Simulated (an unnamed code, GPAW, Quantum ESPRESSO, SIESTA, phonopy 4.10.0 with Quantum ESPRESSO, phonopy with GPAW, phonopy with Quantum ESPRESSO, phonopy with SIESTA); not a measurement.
# Na3SeI (Pm-3m): frozen phonons in the unit cell

Is this structure of Na3SeI (Pm-3m) stable at the zone centre, and do the programs agree?

Calculated with Quantum ESPRESSO 7.5; DFT PBE, scalar-relativistic, plane waves, JTH PAW pseudopotentials (first level).

The structure was built from a prototype and need not be the compound's stable phase.

## Step 1: The starting structure

Symmetry: Pm-3m, No. 221, cubic system. The conventional cell has a = 5.700 Å, b = 5.700 Å, c = 5.700 Å, α = 90.00°, β = 90.00°, γ = 90.00°. Nearest to I lie 12 Na at 4.03 Å. Nearest to Se lie 6 Na at 2.85 Å. Nearest to Na lie 2 Se at 2.85 Å. Farther neighbours and most contacts between anions are not listed.

## Step 2: A probe with smearing

A cheap run with smearing and empty bands tells whether the crystal has a gap, which sets the smearing width and the k meshes later on.

This step: DFT PBE, scalar-relativistic, plane waves, PAW; PAW set soft_1 (unnamed code).

Contents of input.yaml:

```yaml
crystal:
  lattice:
    - [5.7, 0.0, 0.0]
    - [0.0, 5.7, 0.0]
    - [0.0, 0.0, 5.7]
  atoms:
    - { symbol: I, position: [0.0, 0.0, 0.0] }
    - { symbol: Se, position: [0.5, 0.5, 0.5] }
    - { symbol: Na, position: [0.5, 0.5, 0.0] }
    - { symbol: Na, position: [0.5, 0.0, 0.5] }
    - { symbol: Na, position: [0.0, 0.5, 0.5] }
kpoints:
  mp_grid: { grid: [4, 4, 4] }
hamiltonian:
  xc: pbe
  pseudopotentials: { kind: paw, paw: { folder: soft_1 } }
scf:
  occupations: { method: gaussian, width: 0.1 }
output:
  forces: true
  stress: true
  eigenvalues: true
```

The run is started by

```bash
dft run input.yaml --threads 4 --pin off --max-ram 9216MiB --backend cpu --events-out ev --progress --plain --runs-dir out
```

Numbers of over 12 decimals in the logs are rounded to 6 here.

Log:

```text
Engine: dft, aarch64-unknown-linux-gnu
Pseudopotentials: kind: paw
Pseudopotential: I, paw, valence charge 17, recommended cutoff 420 eV (normal), soft_1/I.paw
Pseudopotential: Se, paw, valence charge 16, recommended cutoff 420 eV (normal), soft_1/Se.paw
Pseudopotential: Na, paw, valence charge 9, recommended cutoff 420 eV (normal), soft_1/Na.paw
Functional definition: PBE
  parameter kappa = 0.804
  parameter beta = 0.066725
  exchange = pbe_x(kappa = kappa, mu = beta*pi^2/3)
  correlation = pbe_c(beta = beta)
Crystal: 5 atoms, lattice volume = 185.193 Å³
Basis set: ecut = 420 eV, 3695 PW (Γ), exchange–correlation on 80×80×80 points (8 copies of the dense FFT grid, shifted against one another)
Bands: 36, of which v1, the nominal top of the filled ones, is band 30 counted from 1 (29 counted from 0)
Symmetry: 48 space group operations
Space group: Pm-3m (ITA 221), of the structure as read, at distance tolerance 5.7e-5 Å
[...]
--- Forces (eV/Å), atoms counted from 1 ---
  atom   1  I     -0.00000000    -0.00000000    -0.00000000
  atom   2  Se    -0.00000000     0.00000000     0.00000000
  atom   3  Na     0.00000000    -0.00000000    -0.00000000
  atom   4  Na     0.00000000    -0.00000000     0.00000000
  atom   5  Na     0.00000000     0.00000000    -0.00000000
  max |Σ_I F_I| component: 2.01e-28 eV/Å
--- Stress (GPa, compression-positive) ---
       -1.333047      -0.000000       0.000000
        0.000000      -1.333047       0.000000
        0.000000       0.000000      -1.333047
  P = ⅓ Tr σ = -1.3330 GPa (-13.330 kbar)
--- Band table (eV; the first three rows and the last of 10) ---
  k-point 0: bands = [... 26 lower, 0.2892, 1.2936, 1.2936, 1.2936, 3.4403, 5.6166, 5.6166, 8.4358, ... 2 higher]
  k-point 1: bands = [... 26 lower, 0.3745, 0.8651, 1.1991, 1.1991, 4.2381, 5.9031, 6.0829, 8.0403, ... 2 higher]
  k-point 2: bands = [... 26 lower, 0.4873, 0.5400, 1.0762, 1.0762, 5.6044, 5.6206, 6.5774, 7.0103, ... 2 higher]
  k-point 9: bands = [... 26 lower, 0.1686, 0.6424, 0.6424, 0.6424, 6.9502, 6.9502, 6.9502, 6.9708, ... 2 higher]
[key lines of the parts left out:]
SCF converged after 10 iterations
Free energy (F): -17446.679962 eV
Fermi energy:    2.369462 eV
```

It took 2.1 s on 4 threads of Arm Neoverse V1, shared host; peak memory 0.48 GiB; 6.1 s of CPU time.

Numbers from this step:

```yaml
pressure: -1.333 GPa
gap_on_the_k_mesh: 2.147 eV
volume_per_atom: 37.04 Å³
```

A gap of 2.1 eV opens on this mesh, so the crystal is taken as an insulator; the start stands at -1.3 GPa.

## Step 3: Relaxing the cell, Quantum ESPRESSO PBE

A level has its own equilibrium cell, which is sought here; levels that aren't relaxed below take the first one's cell. Plane waves with JTH PAW potentials: the basis doesn't move with the atoms and converges with the cutoff.

This step: DFT PBE, scalar-relativistic, plane waves, JTH PAW pseudopotentials (Quantum ESPRESSO 7.5).

Contents of relax.py:

```python
import os
import numpy as np
from ase.io import read, write
from ase.calculators.espresso import Espresso, EspressoProfile
from ase.constraints import FixSymmetry
from ase.optimize import BFGS
from ase.filters import FrechetCellFilter

def calculator(label):
    return Espresso(profile=EspressoProfile(command='mpirun -n 4 pw.x -nk 4', pseudo_dir=os.path.abspath('pseudo')), directory=label,
                    pseudopotentials={'I': 'I.upf', 'Se': 'Se.upf', 'Na': 'Na.upf'}, kpts=(4, 4, 4),
                    input_data=dict(ecutwfc=68.0, ecutrho=340.0, occupations='smearing', smearing='gaussian', degauss=0.002, conv_thr=1e-10,
                                    mixing_beta=0.7, electron_maxstep=200, tprnfor=True, tstress=True, disk_io='none'))

atoms = read('POSCAR')
atoms.set_constraint(FixSymmetry(atoms, symprec=1e-3))
atoms.calc = calculator('relax')
opt = BFGS(FrechetCellFilter(atoms), trajectory='relax.traj')
if not opt.run(fmax=0.002, steps=80):
    raise RuntimeError('relaxation not converged')
print('cell', atoms.cell.cellpar().round(4), 'volume per atom', round(atoms.get_volume() / len(atoms), 4))
```

Contents of POSCAR:

```
I  Se Na
 1.0000000000000000
     5.7000000000000002    0.0000000000000000    0.0000000000000000
     0.0000000000000000    5.7000000000000002    0.0000000000000000
     0.0000000000000000    0.0000000000000000    5.7000000000000002
 I   Se  Na 
   1   1   3
Direct
  0.0000000000000000  0.0000000000000000  0.0000000000000000
  0.5000000000000000  0.5000000000000000  0.5000000000000000
  0.5000000000000000  0.5000000000000000  0.0000000000000000
  0.5000000000000000  0.0000000000000000  0.5000000000000000
  0.0000000000000000  0.5000000000000000  0.5000000000000000
```

The run is started by

```bash
python relax.py
```

Log:

```text
[clock times left out]
Step          Energy          fmax
BFGS:    0   -12195.912904        0.275017
BFGS:    1   -12195.915976        0.268262
BFGS:    2   -12195.982140        0.017888
BFGS:    3   -12195.982155        0.002455
BFGS:    4   -12195.982104        0.000186
cell [ 5.53  5.53  5.53 90.   90.   90.  ] volume per atom 33.8225
```

Step by step:

```tsv
step	energy less that of the first step (eV)	volume (Å³)
1	0.0000	185.19
2	-0.0031	184.76
3	-0.0692	168.24
4	-0.0693	169.23
5	-0.0692	169.11
```

```tsv
conventional cell, symmetrised	before	after	change
a (Å)	5.700	5.530	-3.0 %
b (Å)	5.700	5.530	-3.0 %
c (Å)	5.700	5.530	-3.0 %
volume (Å³/atom)	37.04	33.82	-8.7 %
```

Final coordinates:

```
CELL_PARAMETERS angstrom
5.53000 0.00000 0.00000
0.00000 5.53000 0.00000
0.00000 0.00000 5.53000
ATOMIC_POSITIONS crystal
I 0.00000 0.00000 0.00000
Se 0.50000 0.50000 0.50000
Na 0.50000 0.50000 0.00000
Na 0.50000 0.00000 0.50000
Na 0.00000 0.50000 0.50000
```

Worked out from the results:

- volume per atom: 33.82 Å³

The cutoff is raised for this step, since the stress converges more slowly than the forces and a low one would shrink the cell.

## Step 4: Forces on displaced atoms, Quantum ESPRESSO PBE (own cell)

At the zone centre all cells move alike, so single atoms of the unit cell are moved, by 0.02 Å along the few directions that symmetry leaves unlike.

Contents of forces.py:

```python
import os
import numpy as np
from ase.io import read, write
from ase.calculators.espresso import Espresso, EspressoProfile
from glob import glob

def calculator(label):
    return Espresso(profile=EspressoProfile(command='mpirun -n 4 pw.x -nk 4', pseudo_dir=os.path.abspath('pseudo')), directory=label,
                    pseudopotentials={'I': 'I.upf', 'Se': 'Se.upf', 'Na': 'Na.upf'}, kpts=(4, 4, 4),
                    input_data=dict(ecutwfc=50.0, ecutrho=250.0, occupations='smearing', smearing='gaussian', degauss=0.002, conv_thr=1e-10,
                                    mixing_beta=0.7, electron_maxstep=200, tprnfor=True, tstress=False, disk_io='none'))

forces = []
for name in sorted(glob('POSCAR-*')):
    atoms = read(name, format='vasp')
    atoms.calc = calculator(name.replace('POSCAR', 'disp'))
    forces.append(atoms.get_forces())
    print(name, 'energy', round(atoms.get_potential_energy(), 6), 'eV  largest force', round(float(abs(forces[-1]).max()), 5), 'eV/A', flush=True)
np.save('forces.npy', np.array(forces))
```

Contents of POSCAR:

```
I  Se Na
 1.0000000000000000
     5.5300017000000032    0.0000000000000000    0.0000000000000000
     0.0000000000000000    5.5300017000000032    0.0000000000000000
     0.0000000000000000    0.0000000000000000    5.5300017000000032
 I   Se  Na 
   1   1   3
Direct
  0.0000000000000000  0.0000000000000000  0.0000000000000000
  0.5000000000000000  0.5000000000000000  0.5000000000000000
  0.5000000000000000  0.5000000000000000  0.0000000000000000
  0.5000000000000000  0.0000000000000000  0.5000000000000000
  0.0000000000000000  0.5000000000000000  0.5000000000000000
```

Contents of displace.py:

```python
import phonopy
from phonopy.interface.calculator import read_crystal_structure, write_supercells_with_displacements

cell, info = read_crystal_structure('POSCAR', interface_mode='vasp')
ph = phonopy.Phonopy(cell, supercell_matrix=[1, 1, 1], primitive_matrix='P')
ph.generate_displacements(distance=0.02)
write_supercells_with_displacements('vasp', ph.supercell, ph.supercells_with_displacements)
ph.save('phonopy_disp.yaml')
print(len(ph.supercells_with_displacements), 'displaced supercells of', len(ph.supercell), 'atoms')
```

The run is started by

```bash
python displace.py
python forces.py
```

Log:

```text
POSCAR-001 energy -12195.845386 eV  largest force 0.01126 eV/A
POSCAR-002 energy -12195.844434 eV  largest force 0.0964 eV/A
POSCAR-003 energy -12195.844853 eV  largest force 0.06907 eV/A
```

The largest force components lie between 0.011 and 0.096 eV/Å. The forces are taken at 50 Ry, well under the cutoff of the relaxation, so they carry a larger basis error.

## Step 5: From forces to phonons, Quantum ESPRESSO PBE (own cell)

Forces over shifts give the constants, symmetry fills in the rest, and the drift of the forces is removed so that the acoustic modes vanish at Γ.

Contents of phonons.py:

```python
import numpy as np
import phonopy

ph = phonopy.load('phonopy_disp.yaml', produce_fc=False, is_nac=False)
f = np.load('forces.npy')
ph.forces = f - f.mean(axis=1, keepdims=True)
ph.produce_force_constants()
ph.symmetrize_force_constants()
ph.run_qpoints([[0, 0, 0]])
print('THz', np.round(ph.qpoints.frequencies[0], 3))
ph.set_irreps([0, 0, 0], degeneracy_tolerance=0.05)
ph.show_irreps()
```

The run is started by

```bash
python phonons.py
```

Log:

```text
THz [-0.913 -0.913 -0.913 -0.    -0.     0.     2.651  2.651  2.651  2.691
  2.691  2.691  7.961  7.961  7.961]

-------------------------------
  Irreducible representations
-------------------------------
q-point: [0. 0. 0.]
Point group: m-3m
Point group at q-point: m-3m

Original rotation matrices:

     1         2         3         4         5         6
 --------  --------  --------  --------  --------  --------
  1  0  0  -1  0  0   0 -1  0   0  1  0  -1  0  0   1  0  0
  0  1  0   0 -1  0   1  0  0  -1  0  0   0 -1  0   0  1  0
  0  0  1   0  0 -1   0  0  1   0  0 -1   0  0  1   0  0 -1

     7         8         9        10        11        12
 --------  --------  --------  --------  --------  --------
  0  1  0   0 -1  0   1  0  0  -1  0  0   0 -1  0   0  1  0
 -1  0  0   1  0  0   0 -1  0   0  1  0  -1  0  0   1  0  0
  0  0  1   0  0 -1   0  0 -1   0  0  1   0  0 -1   0  0  1

    13        14        15        16        17        18
 --------  --------  --------  --------  --------  --------
 -1  0  0   1  0  0   0  1  0   0 -1  0   0  0  1   0  0 -1
  0  1  0   0 -1  0   1  0  0  -1  0  0   1  0  0  -1  0  0
  0  0 -1   0  0  1   0  0 -1   0  0  1   0  1  0   0 -1  0

    19        20        21        22        23        24
 --------  --------  --------  --------  --------  --------
  0  0  1   0  0 -1   0  0  1   0  0 -1   0  0  1   0  0 -1
  0 -1  0   0  1  0  -1  0  0   1  0  0   0  1  0   0 -1  0
  1  0  0  -1  0  0   0 -1  0   0  1  0  -1  0  0   1  0  0

    25        26        27        28        29        30
 --------  --------  --------  --------  --------  --------
  0  0 -1   0  0  1   0  0 -1   0  0  1   0  0 -1   0  0  1
  1  0  0  -1  0  0   0 -1  0   0  1  0  -1  0  0   1  0  0
  0 -1  0   0  1  0  -1  0  0   1  0  0   0  1  0   0 -1  0

    31        32        33        34        35        36
 --------  --------  --------  --------  --------  --------
  0  0 -1   0  0  1   0  1  0   0 -1  0   1  0  0  -1  0  0
[...]
37        38        39        40        41        42
 --------  --------  --------  --------  --------  --------
[...]
43        44        45        46        47        48
 --------  --------  --------  --------  --------  --------
[...]
Transformation matrix:

 1.000  0.000  0.000
 0.000  1.000  0.000
 0.000  0.000  1.000

Rotation matrices after transformation matrix:

     E         i        C4        S4       C4^2       sgh
 --------  --------  --------  --------  --------  --------
[...]
C4        S4       C4^2       sgh       C2        sgd
 --------  --------  --------  --------  --------  --------
[...]
C4^2       sgh       C2        sgd       C3        S6
 --------  --------  --------  --------  --------  --------
[...]
C2        sgd       C3        S6        C4        S4
 --------  --------  --------  --------  --------  --------
[...]
C3        S6        C2        sgd       C3        S6
 --------  --------  --------  --------  --------  --------
[...]
C4        S4        C3        S6        C4        S4
 --------  --------  --------  --------  --------  --------
[...]
0  1  0   0 -1  0   0  0  1   0  0 -1   0  0  1   0  0 -1
  1  0  0  -1  0  0   1  0  0  -1  0  0   0 -1  0   0  1  0

    C3        S6        C2        sgd       C3        S6
 --------  --------  --------  --------  --------  --------
  0 -1  0   0  1  0  -1  0  0   1  0  0   0 -1  0   0  1  0
  0  0  1   0  0 -1   0  0  1   0  0 -1   0  0 -1   0  0  1
 -1  0  0   1  0  0   0  1  0   0 -1  0   1  0  0  -1  0  0

    C2        sgd       C3        S6        C4        S4
 --------  --------  --------  --------  --------  --------
 -1  0  0   1  0  0   0  1  0   0 -1  0   1  0  0  -1  0  0
  0  0 -1   0  0  1   0  0 -1   0  0  1   0  0 -1   0  0  1
  0 -1  0   0  1  0  -1  0  0   1  0  0   0  1  0   0 -1  0

Character table:

  1 (  -0.913): T1u
    ( 3,   0.0) ( 3, 180.0) ( 1,   0.0) ( 1, 180.0) ( 1, 180.0) ( 1,   0.0)
    ( 1,   0.0) ( 1, 180.0) ( 1, 180.0) ( 1,   0.0) ( 1, 180.0) ( 1,   0.0)
    ( 1, 180.0) ( 1,   0.0) ( 1, 180.0) ( 1,   0.0) ( 0,   0.0) ( 0,   0.0)
    ( 1, 180.0) ( 1,   0.0) ( 0,   0.0) ( 0,   0.0) ( 1,   0.0) ( 1, 180.0)
    ( 0,   0.0) ( 0,   0.0) ( 1, 180.0) ( 1,   0.0) ( 0,   0.0) ( 0,   0.0)
    ( 1,   0.0) ( 1, 180.0) ( 0,   0.0) ( 0,   0.0) ( 1,   0.0) ( 1, 180.0)
    ( 0,   0.0) ( 0,   0.0) ( 1, 180.0) ( 1,   0.0) ( 0,   0.0) ( 0,   0.0)
    ( 1, 180.0) ( 1,   0.0) ( 0,   0.0) ( 0,   0.0) ( 1,   0.0) ( 1, 180.0)

  4 (  -0.000): T1u
    ( 3,   0.0) ( 3, 180.0) ( 1,   0.0) ( 1, 180.0) ( 1, 180.0) ( 1,   0.0)
    ( 1,   0.0) ( 1, 180.0) ( 1, 180.0) ( 1,   0.0) ( 1, 180.0) ( 1,   0.0)
    ( 1, 180.0) ( 1,   0.0) ( 1, 180.0) ( 1,   0.0) ( 0,   0.0) ( 0,   0.0)
    ( 1, 180.0) ( 1,   0.0) ( 0,   0.0) ( 0,   0.0) ( 1,   0.0) ( 1, 180.0)
    ( 0,   0.0) ( 0,   0.0) ( 1, 180.0) ( 1,   0.0) ( 0,   0.0) ( 0,   0.0)
    ( 1,   0.0) ( 1, 180.0) ( 0,   0.0) ( 0,   0.0) ( 1,   0.0) ( 1, 180.0)
    ( 0,   0.0) ( 0,   0.0) ( 1, 180.0) ( 1,   0.0) ( 0,   0.0) ( 0,   0.0)
    ( 1, 180.0) ( 1,   0.0) ( 0,   0.0) ( 0,   0.0) ( 1,   0.0) ( 1, 180.0)

  7 (   2.651): Not found. Try adjusting tolerance value in IRREPS.
[...]
13 (   7.961): T1u
    ( 3,   0.0) ( 3, 180.0) ( 1,   0.0) ( 1, 180.0) ( 1, 180.0) ( 1,   0.0)
    ( 1,   0.0) ( 1, 180.0) ( 1, 180.0) ( 1,   0.0) ( 1, 180.0) ( 1,   0.0)
    ( 1, 180.0) ( 1,   0.0) ( 1, 180.0) ( 1,   0.0) ( 0,   0.0) ( 0,   0.0)
    ( 1, 180.0) ( 1,   0.0) ( 0,   0.0) ( 0,   0.0) ( 1,   0.0) ( 1, 180.0)
    ( 0,   0.0) ( 0,   0.0) ( 1, 180.0) ( 1,   0.0) ( 0,   0.0) ( 0,   0.0)
    ( 1,   0.0) ( 1, 180.0) ( 0,   0.0) ( 0,   0.0) ( 1,   0.0) ( 1, 180.0)
    ( 0,   0.0) ( 0,   0.0) ( 1, 180.0) ( 1,   0.0) ( 0,   0.0) ( 0,   0.0)
    ( 1, 180.0) ( 1,   0.0) ( 0,   0.0) ( 0,   0.0) ( 1,   0.0) ( 1, 180.0)
```

Worked out from the results:

| Property | Result |
| --- | --- |
| highest optical zone-centre mode (no LO-TO term) | 265.6 cm⁻¹ |
| lowest optical zone-centre mode | -30.47 cm⁻¹ |

No LO-TO term; unit eigenvectors of the mass-weighted matrix. Modes at Γ, with each element's share of the kinetic energy (negative means imaginary):

```tsv
mode	frequency (cm⁻¹)	I %	Se %	Na %
1	-30.5	45	6	50
2	-30.5	45	6	50
3	-30.5	45	6	50
4	0.0	46	29	25
5	0.0	46	29	25
6	0.0	46	29	25
7	88.4	0	0	100
8	88.4	0	0	100
9	88.4	0	0	100
10	89.8	9	47	44
11	89.8	9	47	44
12	89.8	9	47	44
13	265.6	0	18	82
14	265.6	0	18	82
15	265.6	0	18	82
```

Displacements in mode 2 (-30.5 cm⁻¹), the largest set to 1:
```
I1   0.59  0.00  0.00
Se2 -0.26  0.00  0.00
Na3 -1.00  0.00  0.00
Na4 -1.00  0.00  0.00
Na5 -0.35  0.00  0.00
```

Displacements in mode 14 (265.6 cm⁻¹), the largest set to 1:
```
I1   0.00  0.00  0.00
Se2 -0.26  0.00  0.00
Na3 -0.06  0.00  0.00
Na4 -0.06  0.00  0.00
Na5  1.00  0.00  0.00
```

The lowest optical mode at Γ is imaginary, 30i cm⁻¹.

## Step 6: Forces on displaced atoms, GPAW PBE

Plane waves don't move with the atoms and converge with the cutoff; the PAW setups add fixed atomic parts.

This step: DFT PBE, scalar-relativistic, plane waves, GPAW PAW setups (GPAW 26.7.0).

Contents of forces.py:

```python
import os
import numpy as np
from ase.io import read, write
from gpaw import GPAW, PW, FermiDirac
from glob import glob
from ase.parallel import parprint, world

def calculator(label):
    return GPAW(mode=PW(650), xc='PBE', kpts={'size': (4, 4, 4), 'gamma': True}, occupations=FermiDirac(0.01),
                convergence={'forces': 1e-4, 'density': 1e-7}, maxiter=200, txt=label + '.txt')

forces = []
for name in sorted(glob('POSCAR-*')):
    atoms = read(name, format='vasp')
    atoms.calc = calculator(name.replace('POSCAR', 'disp'))
    forces.append(atoms.get_forces())
    parprint(name, 'energy', round(atoms.get_potential_energy(), 6), 'eV  largest force', round(float(abs(forces[-1]).max()), 5), 'eV/A', flush=True)
if world.rank == 0:
    np.save('forces.npy', np.array(forces))
```

POSCAR is that of step 4.

displace.py is that of step 4.

The run is started by

```bash
python displace.py
mpirun -n 4 gpaw python forces.py
```

Log:

```text
POSCAR-001 energy -14.387117 eV  largest force 0.01107 eV/A
POSCAR-002 energy -14.386208 eV  largest force 0.09345 eV/A
POSCAR-003 energy -14.386677 eV  largest force 0.06581 eV/A
```

Numbers from this step:

```yaml
net_force_left_over_by_displaced_cell: 0, 0, 2.00e-5 eV/Å
```

The largest force components lie between 0.011 and 0.093 eV/Å.

[end of part 1 of 2]

[Host names and launcher messages were left out of these logs when they were recorded.]

[Logs are printed without paths, hosts, clocks, repeated set-up lines and the standing remarks that a program may print on its own settings, such as how far it seeks lower states.]

[Hosts, paths, dates, database ids (printed as entryN), source tags and the programs' standing remarks are cut or masked in the printed files.]
